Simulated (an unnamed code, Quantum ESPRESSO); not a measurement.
**Equation of state of fluorite ZrO2**

How stiff is fluorite ZrO2 under hydrostatic load? Each row relaxes cell and atoms at a set pressure. The symmetry of the cell is held, so distortions that would lower it, which this phase may prefer, aren't tested. The phase is followed to these pressures whether or not it stays the stable one.

Calculated with the unnamed code, PBEsol, PAW files of the set soft_1, cutoff 600 eV, Fermi–Dirac smearing 0.02 eV, k-mesh 9×9×9, no spin polarisation, no spin-orbit coupling.

Reference cell, relaxed at zero pressure with PBEsol (Fm-3m): a = 3.5809 Å, b = 3.5809 Å, c = 3.5809 Å, α = 60.00°, β = 60.00°, γ = 60.00°.

```csv
atom,x,y,z
Zr,0.0000,0.0000,0.0000
O,0.2500,0.2500,0.2500
O,0.7500,0.7500,0.7500
```

| V (Å³/atom) | V/V0 | P (GPa) | E − E0 (meV/atom) |
| --- | --- | --- | --- |
| 11.0010 | 1.0164 | −4.009 | 2.3 |
| 10.6206 | 0.9813 | 4.999 | 3.1 |
| 10.4361 | 0.9642 | 9.996 | 11.7 |
| 10.2670 | 0.9486 | 14.989 | 24.8 |
| 9.8288 | 0.9081 | 29.994 | 85.6 |

V0 = 10.8231 Å³ an atom, where the residual pressure P0 is −0.002 GPa. **Question.** Fit the Birch–Murnaghan law and give the pressure and the energy at V = 10.1102 Å³ an atom, a row left out above.

With the Eulerian strain f = ½[(V0/V)^(2/3) − 1] and F = (P − P0)/[3f(1 + 2f)^(5/2)], the third-order law is the line F = B0 + (3/2) B0 (B′ − 4) f.

| f | F (GPa) |
| --- | --- |
| 0.03318 | 256.66 |
| 0.01790 | 255.73 |
| 0.01229 | 255.29 |
| 0.00634 | 254.96 |
| −0.00541 | 253.92 |

A straight line through the 5 rows: the means are 0.01286 for f and 255.31 for F, Σ(Δx)² = 0.0008149 and ΣΔxΔy = 0.05724, so the slope is 0.05724/0.0008149 = 70.236 and the intercept 255.31 − (70.236)(0.01286) = 254.41.

Hence B0 = 254.4 GPa and B′ = 4 + (70.2)/(1.5 × 254.4) = 4.18. For the withheld volume f = 0.02324, F = 256.04 GPa and P = 19.99 GPa. The run itself gives 20.00 GPa, so the estimate misses by 0.01 GPa, a rounding's worth.

Integrating the same law gives E − E0 = (9/2) B0 V0 f²[1 + (B′ − 4) f] + P0(V0 − V), with 1 GPa Å³ = 6.2415 meV: 41.9 meV an atom. The run itself gives 41.9 meV, so the estimate misses by 0.0 meV, a rounding's worth.

The same fit over all rows at other levels or in other programs gives B0 = 255 GPa with PBEsol (Quantum ESPRESSO, GBRV).

Wall times in the study that this comes from, which may hold more runs than are used here (PBEsol, ZrO2, 3 atoms, k-mesh 9×9×9), on shared hosts:

| program | run | cutoff | hardware | runs | wall time |
| --- | --- | --- | --- | --- | --- |
| unnamed code | cell relaxation | 600 eV | 4 threads of Arm Neoverse V1 | 1 | 3.4 s |
| unnamed code | cell relaxation and bands | 600 eV | 4 threads of Arm Neoverse V1 | 7 | 2.5 to 4.6 s each |

[Logs are printed without paths, hosts, clocks, repeated set-up lines and the standing remarks that a program may print on its own settings, such as how far it seeks lower states.]

[This study's Quantum ESPRESSO runs used version 7.5.]
